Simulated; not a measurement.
# GaAs/InP: band offsets and transmission through a thin layer, part 3 of 3

Is the second crystal in GaAs/InP a barrier for electrons, for holes, or both? The lead is GaAs zinc blende(111) and the layer set into it InP zinc blende(111), on a common net of side 4.214 Å (+3.6 % and +0.0 % against typed lattice constants near PBE's). Layer spacings come from each crystal relaxed along the normal on that net, and the joins take bond lengths estimated from both crystals. The first steps treat the bulk crystals alone. r2SCAN has lattice constants of its own, so the true strain differs.

r2SCAN DFT, plane waves, PAW files (the session's first sound run).

So far, slowest decay in the lead, at its filling level (Å⁻¹): step 6 (T(E) of the stack, stack GaAs 10 / InP 2, barrier thickness …) 0.0294.

## 8. Transmission through the layer, stack GaAs 10 / InP 6, barrier thickness 10.29 Å

System of this step: GaAs (10) / InP (6). The cell holds 16 atoms: 5 As, 5 Ga, 3 P and 3 In. Cell: a = 4.214 Å, b = 4.214 Å, c = 26.310 Å, α = 85.4°, β = 94.6°, γ = 120.0°. Regions: 0: GaAs, 10 atoms (5 As and 5 Ga); 1: InP, 6 atoms (3 P and 3 In). The structure's axis is c.

Input file input.yaml:

```yaml
crystal:
  lattice:
    - [4.214, 0.0, 0.0]
    - [-2.107, 3.6494310515, 0.0]
    - [-2.107, 1.2164770172, 26.1976783136]
  atoms:
    - { symbol: As, position: [0.0, 0.0, 0.0] }
    - { symbol: Ga, position: [0.3428385539, 0.6571614461, 0.0285156617] }
    - { symbol: As, position: [0.3741019747, 0.6258980253, 0.1223059241] }
    - { symbol: Ga, position: [0.7169405286, 0.2830594714, 0.1508215858] }
    - { symbol: As, position: [0.7482039494, 0.2517960506, 0.2446118482] }
    - { symbol: Ga, position: [0.0910425033, -0.0910425033, 0.2731275099] }
    - { symbol: As, position: [0.1223059241, -0.1223059241, 0.3669177723] }
    - { symbol: Ga, position: [0.465144478, 0.534855522, 0.395433434] }
    - { symbol: As, position: [0.4964078988, 0.5035921012, 0.4892236964] }
    - { symbol: Ga, position: [0.8392464527, 0.1607535473, 0.5177393581] }
    - { symbol: P, position: [0.8691345191, 0.1308654809, 0.6074035572] }
    - { symbol: In, position: [0.2130469083, -0.2130469083, 0.639140725] }
    - { symbol: P, position: [0.2456312279, -0.2456312279, 0.7368936837] }
    - { symbol: In, position: [0.5895436172, 0.4104563828, 0.7686308515] }
    - { symbol: P, position: [0.6221279367, 0.3778720633, 0.8663838102] }
    - { symbol: In, position: [0.966040326, 0.033959674, 0.898120978] }
kpoints:
  mp_grid: { grid: [8, 8, 1] }
scf:
  occupations: { method: fermi_dirac, width: 0.02585 }
  max_iter: 120
hamiltonian:
  xc: r2scan
output:
  eigenvalues: true
  dos: { projected: true, e_range: [-5, 7], de: 0.05 }
  transmission:
    leads: [[4, 6]]
    kpoints: [[0.0, 0.0], [-0.0469, 0.0234]]
    e_range: [-1.63, 2.17]
    de: 0.05
  write_potential: true
  write_density: true
  volumetric_format: npy
checkpoint:
  write: b6.run
  compress: false
  write_wavefunctions: false
```

Started as:

```console
$ dft run input.yaml --threads 4 --pin off --max-ram 10240MiB --backend cpu --events-out ev --progress --plain --runs-dir out
```

Elapsed: 79 s, on 4 threads of Arm Neoverse V2, shared host; peak memory 2.6 GiB.

At the listed wavevectors the lead's channels close after -0.08 eV and open again at +0.22 eV (grid energies). At +0.42 eV, 0.2 eV over the upper of these grid energies, the mean transmission is 0.27, and at -0.28 eV it is 0.62. In the worse lead the potential repeats within 40 meV, which the program flags as too much for a lead, so a field runs through the lead, as a polar stacking gives, or the lead is short.

## 9. Comparing the runs

Times are for 4 threads of Arm Neoverse V2, shared host. The runs compared:

```
no.  barrier thickness (Å)  potential step in the lower lead (meV)  time  memory (GiB)
  1                    3.5                                    15.6  28 s           1.6
  2                   6.89                                    30.2  60 s           2.2
  3                  10.29                                    40.5  79 s           2.6
```

The runs together. Table of transmission, mean over the listed wavevectors by energy, zero at the Fermi level:

```
energy (eV)    3.5   6.89   10.29
      -1.63   1.22  0.999   0.862
      -1.53   1.72   1.04   0.923
      -1.43   1.98   1.35    1.30
      -1.33   2.14   1.79    2.08
      -1.23   2.24   2.27    2.56
      -1.13   2.30   2.66    2.22
      -1.03   2.36   2.78    2.15
      -0.93   2.42   2.64    2.33
      -0.88   2.44   2.52    2.44
      -0.83   2.42   2.25    2.36
      -0.73   2.13   1.98    2.27
      -0.58   2.24   1.92    1.81
      -0.48   2.28   1.82    1.36
      -0.38   2.09   1.31   0.899
      -0.28  0.944  0.806   0.621
      -0.18  0.901  0.361   0.264
      -0.08  0.384  0.264   0.171
       0.02      0      0       0
       0.12      0      0       0
       0.22      0  0.113  0.0879
       0.32  0.482  0.383   0.276
       0.42  0.490  0.377   0.274
       0.52  0.995  0.800   0.599
       0.62   1.01  0.763   0.564
       0.67   1.02  0.738   0.539
       0.72   1.02  0.709   0.512
       0.82   1.00  0.638   0.450
       0.92  0.958  0.538   0.374
       1.02  0.835  0.391   0.271
       1.12  0.420  0.176   0.124
       1.27      0      0       0
       1.37      0      0       0
       1.47      0      0       0
       1.57      0      0       0
       1.67      0      0       0
       1.77      0      0       0
       1.87      0      0       0
       1.97      0      0       0
       2.07      0      0       0
       2.17      0      0       0
```

## 10. Band offsets

This step: Band offsets by the line-up of averaged potentials, r2SCAN DFT, plane waves, PAW files.

The middles of both crystals in the thickest stack are taken as bulk-like. The averaged potential there ties each bulk run's band edges to one scale.

Input file align.yaml:

```yaml
offset:
  left: { bulk: { run: GaAs.run }, window: [4.503, 9.807], period: 3.2041 }
  right: { bulk: { run: InP.run }, window: [18.493, 21.921], period: 3.3923 }
  interface: { run: b6.run, axis: 3 }
```

Started as:

```console
$ dft align-bands align.yaml -- --threads 4 --pin off
```

Run time: 0.07 s. Hardware: 4 threads.

Numbers from this step:

- valence-band offset: -0.3339 eV
- conduction-band offset: 0.2983 eV
- line-up of the mean potentials: -2.303 eV
- climb of the potential across the left window: -0.06146 eV
- climb of the potential across the right window: 0.07603 eV

The valence offset is -0.33 eV. The program warns that the averaged potential varies by up to 0.076 eV inside a window, over its limit of 0.03 eV, so these middles are not quite bulk-like. The climbs have opposite signs, a built-in field, so the offset depends on where the windows lie. By hand: the valence edge lies +1.246 eV from the mean potential in the first crystal and +3.215 eV in the second, and the means differ by -2.303 eV across the join, so the offset is (+3.215) − (+1.246) + (-2.303) = -0.334 eV.

## 11. The alignment as a diagram

This step: Band alignment, r2SCAN DFT, plane waves, PAW files.

No new run: the edges on one scale.

The band alignment (eV, zero at the valence edge of the left side):

```
               conduction bottom  valence top
GaAs (r2SCAN)               0.26         0.00
 InP (r2SCAN)               0.56        -0.33
```

## 12. Relaxing the interfaces

This step: r2SCAN DFT, plane waves, PAW files.

The stack is relaxed at a fixed cell, since the spacings at the joins were only estimated. The total length stays as laid. The atoms in the middle of the lead are held.

Changes to input.yaml since step 8:

```diff
@@ -25,3 +25,3 @@
 scf:
-  occupations: { method: fermi_dirac, width: 0.02585 }
+  occupations: { method: fixed }
   max_iter: 120
@@ -29,16 +29,7 @@
   xc: r2scan
+relax:
+  f_tol: 0.03
+  max_steps: 40
+  constraints: [{ sites: [2, 3, 4, 5, 6, 7] }]
 output:
-  eigenvalues: true
-  dos: { projected: true, e_range: [-5, 7], de: 0.05 }
-  transmission:
-    leads: [[4, 6]]
-    kpoints: [[0.0, 0.0], [-0.0469, 0.0234]]
-    e_range: [-1.63, 2.17]
-    de: 0.05
-  write_potential: true
-  write_density: true
-  volumetric_format: npy
-checkpoint:
-  write: b6.run
-  compress: false
-  write_wavefunctions: false
+  forces: true
```

Started as:

```console
$ dft run input.yaml --threads 4 --pin off --max-ram 10240MiB --backend cpu --events-out ev --progress --plain --runs-dir out
```

The job ended after 2.2 min (4 threads; peak memory 2.5 GiB).

Relaxation path:

```
step  energy less that of the first step (eV)  largest force component (eV/Å)
   1                                   0.0000                          0.1526
   2                                  -0.0006                          0.1626
   3                                  -0.0026                          0.0120
   4                                  -0.0026                          0.0120
```

The atoms that moved most (Å):

```
atom     dx     dy     dz  length
In16  0.000  0.000  0.022   0.022
In12  0.000  0.000  0.020   0.020
In14  0.000  0.000  0.020   0.020
 P11  0.000  0.000  0.015   0.015
 P15  0.000  0.000  0.013   0.013
 P13  0.000  0.000  0.013   0.013
```

This step gave:

- free energy: -62393.4469 eV
- Fermi energy: 6.740 eV

The largest force component on a free atom ends at 0.012 eV/Å.

## 13. T(E) with relaxed joins, stack GaAs 10 / InP 6, barrier thickness 10.29 Å

This step: r2SCAN DFT, plane waves, PAW files; ballistic transmission by layer matching, the first crystal as both leads.

T(E) again on the relaxed positions.

Input file input.yaml:

```yaml
crystal:
  lattice:
    - [4.214, 0.0, 0.0]
    - [-2.107, 3.6494310515, 0.0]
    - [-2.107, 1.2164770172, 26.1976783136]
  atoms:
    - { symbol: As, position: [-1.23094e-05, 1.23094e-05, -5.12798e-05] }
    - { symbol: Ga, position: [0.3428136813, 0.6571863187, 0.0284265726] }
    - { symbol: As, position: [0.3741019747, 0.6258980253, 0.1223059241] }
    - { symbol: Ga, position: [0.7169405286, 0.2830594714, 0.1508215858] }
    - { symbol: As, position: [0.7482039494, 0.2517960506, 0.2446118482] }
    - { symbol: Ga, position: [0.0910425033, -0.0910425033, 0.2731275099] }
    - { symbol: As, position: [0.1223059241, -0.1223059241, 0.3669177723] }
    - { symbol: Ga, position: [0.465144478, 0.534855522, 0.395433434] }
    - { symbol: As, position: [0.4964065627, 0.5035934373, 0.4892556012] }
    - { symbol: Ga, position: [0.8392962374, 0.1607037626, 0.5179210068] }
    - { symbol: P, position: [0.8693127867, 0.1306872133, 0.6079709882] }
    - { symbol: In, position: [0.2132892636, -0.2132892636, 0.6398997269] }
    - { symbol: P, position: [0.2457676463, -0.2457676463, 0.73737575] }
    - { symbol: In, position: [0.5897715499, 0.4102284501, 0.7693829235] }
    - { symbol: P, position: [0.6222808075, 0.3777191925, 0.8668752967] }
    - { symbol: In, position: [0.9663098293, 0.0336901707, 0.8989535668] }
kpoints:
  mp_grid: { grid: [8, 8, 1] }
scf:
  occupations: { method: fermi_dirac, width: 0.02585 }
  max_iter: 120
hamiltonian:
  xc: r2scan
output:
  eigenvalues: true
  dos: null
  transmission:
    leads: [[4, 6]]
    kpoints: [[0.0, 0.0], [-0.0469, 0.0234]]
    e_range: [-1.63, 2.17]
    de: 0.05
  write_potential: true
  write_density: true
  volumetric_format: npy
checkpoint:
  write: relaxed.run
  compress: false
  write_wavefunctions: false
```

It took 74 s on 4 threads; peak memory 2.6 GiB.

This step gave:

```
Fermi energy                     : 6.937 eV
potential step in the lower lead : 35.3 meV
```

One spin. The transmission, mean over the listed wavevectors by energy, zero at the Fermi level:

energy (eV), transmission, mean over the listed wavevectors and a bar:
```
   -1.580       0.89 ##########
   -1.380       1.61 ##################
   -1.230       2.66 ##############################
   -1.180       2.60 #############################
   -0.980       2.24 #########################
   -0.780       2.31 ##########################
   -0.580       2.02 #######################
   -0.380       1.04 ############
   -0.180       0.27 ###
    0.020       0.00 
    0.220       0.15 ##
    0.420       0.28 ###
    0.520       0.62 #######
    0.620       0.57 ######
    0.820       0.44 #####
    1.020       0.25 ###
    1.220       0.00 
    1.420       0.00 
    1.620       0.00 
    1.820       0.00 
    2.020       0.00
```

At the listed wavevectors the lead's channels close after -0.08 eV and open again at +0.22 eV (grid energies). At +0.42 eV, 0.2 eV over the upper of these grid energies, the mean transmission is 0.28, and at -0.28 eV it is 0.63. In the worse lead the potential repeats within 35 meV, which the program flags as too much for a lead, so a field runs through the lead, as a polar stacking gives, or the lead is short.

## 14. Band offsets on the relaxed joins

This step: Band offsets by the line-up of averaged potentials, r2SCAN DFT, plane waves, PAW files.

The spacings at the joins set the interface dipole, so the alignment is repeated on the relaxed stack.

Input file align.yaml:

```yaml
offset:
  left: { bulk: { run: GaAs.run }, window: [4.503, 9.807], period: 3.2041 }
  right: { bulk: { run: InP.run }, window: [18.493, 21.921], period: 3.3923 }
  interface: { run: relaxed.run, axis: 3 }
```

Started as:

```console
$ dft align-bands align.yaml -- --threads 4 --pin off
```

The job ended after 0.07 s (4 threads).

Numbers from this step:

| Property | Result |
| --- | --- |
| valence-band offset | -0.3033 eV |
| conduction-band offset | 0.3289 eV |
| line-up of the mean potentials | -2.272 eV |
| climb of the potential across the left window | -0.04812 eV |
| climb of the potential across the right window | 0.07225 eV |

The valence offset is -0.30 eV. The program warns that the averaged potential varies by up to 0.072 eV inside a window, over its limit of 0.03 eV, so these middles are not quite bulk-like. The climbs have opposite signs, a built-in field, so the offset depends on where the windows lie. By hand: the valence edge lies +1.246 eV from the mean potential in the first crystal and +3.215 eV in the second, and the means differ by -2.272 eV across the join, so the offset is (+3.215) − (+1.246) + (-2.272) = -0.303 eV.

## 15. A repeat with changed settings

In this try the input is made faulty on purpose, to show what that does.

This step: r2SCAN DFT, plane waves, PAW files; ballistic transmission by layer matching, the first crystal as both leads; changed: scf.max_iter = 3.

System of this step: GaAs (10) / InP (2). The cell holds 12 atoms: 5 As, 5 Ga, 1 P and 1 In. Its edges and angles: a = 4.214 Å, b = 4.214 Å, c = 19.413 Å, α = 90.0°, β = 90.0°, γ = 120.0°. Regions: 0: GaAs, 10 atoms (5 As and 5 Ga); 1: InP, 2 atoms (1 P and 1 In). The structure's axis is c.

Input file input.yaml:

```yaml
crystal:
  lattice:
    - [4.214, 0.0, 0.0]
    - [-2.107, 3.6494310515, 0.0]
    - [0.0, 0.0, 19.4129969554]
  atoms:
    - { symbol: As, position: [0.0, 0.0, 0.0] }
    - { symbol: Ga, position: [0.3333333333, 0.6666666667, 0.0384816489] }
    - { symbol: As, position: [0.3333333333, 0.6666666667, 0.1650508297] }
    - { symbol: Ga, position: [0.6666666667, 0.3333333333, 0.2035324786] }
    - { symbol: As, position: [0.6666666667, 0.3333333333, 0.3301016595] }
    - { symbol: Ga, position: [0.0, 0.0, 0.3685833083] }
    - { symbol: As, position: [0.0, 0.0, 0.4951524892] }
    - { symbol: Ga, position: [0.3333333333, 0.6666666667, 0.5336341381] }
    - { symbol: As, position: [0.3333333333, 0.6666666667, 0.660203319] }
    - { symbol: Ga, position: [0.6666666667, 0.3333333333, 0.6986849678] }
    - { symbol: P, position: [0.6666666667, 0.3333333333, 0.8196860606] }
    - { symbol: In, position: [0.0, 0.0, 0.8625151051] }
kpoints:
  mp_grid: { grid: [8, 8, 1] }
scf:
  occupations: { method: fermi_dirac, width: 0.02585 }
  max_iter: 3
hamiltonian:
  xc: r2scan
output:
  eigenvalues: true
  transmission:
    leads: [[4, 6]]
    kpoints: [[0.0, 0.0], [-0.0469, 0.0234]]
    e_range: [-1.63, 2.17]
    de: 0.05
  write_potential: true
  write_density: true
  volumetric_format: npy
```

Started as:

```console
$ dft run input.yaml --threads 4 --pin off --max-ram 10240MiB --backend cpu --events-out ev --progress --plain --runs-dir out
```

It took 13 s on 4 threads; peak memory 1.5 GiB.

The run stopped without converging, so none of its numbers is a property of the system.

The program's message: “Error: did not converge after 3 iterations: dr2 = 4.08e-3 (threshold 1.00e-7), under the density mixer `msr1`, which `scf.mixing.algorithm: auto` chose by the deck's other keys (type `scf.mixing.algor …”

The fault put into the input: too few SCF iterations (scf.max_iter = 3).

## 16. Summary of results

```yaml
valence_band_offset_barrier_less_lead: -0.334 eV
conduction_band_offset_barrier_less_lead: 0.298 eV
valence_band_offset_relaxed_joins: -0.303 eV
conduction_band_offset_relaxed_joins: 0.329 eV
```

On joins as laid the valence offset is -0.33 eV and the conduction offset +0.30 eV. The second crystal's gap straddles the lead's (type I), so it is a barrier for electrons and for holes. The averaged potential climbs by up to 0.076 eV across a window, a built-in field, so the offset depends on where it is read. The offsets join the lowest edges, whatever their valley, so carriers of one wavevector can meet a higher barrier. On relaxed joins the offsets are -0.30 and +0.33 eV, of the same type. r2SCAN still narrows gaps, if less than LDA and GGA do, and that error enters the offsets. The transmission is the mean over the listed wavevectors alone, without spin-orbit coupling.

[Logs are printed without paths, hosts, clocks, repeated set-up lines and the standing remarks that a program may print on its own settings, such as how far it seeks lower states.]

[Hosts, paths, dates, database ids (printed as entryN), source tags and the programs' standing remarks are cut or masked in the printed files.]
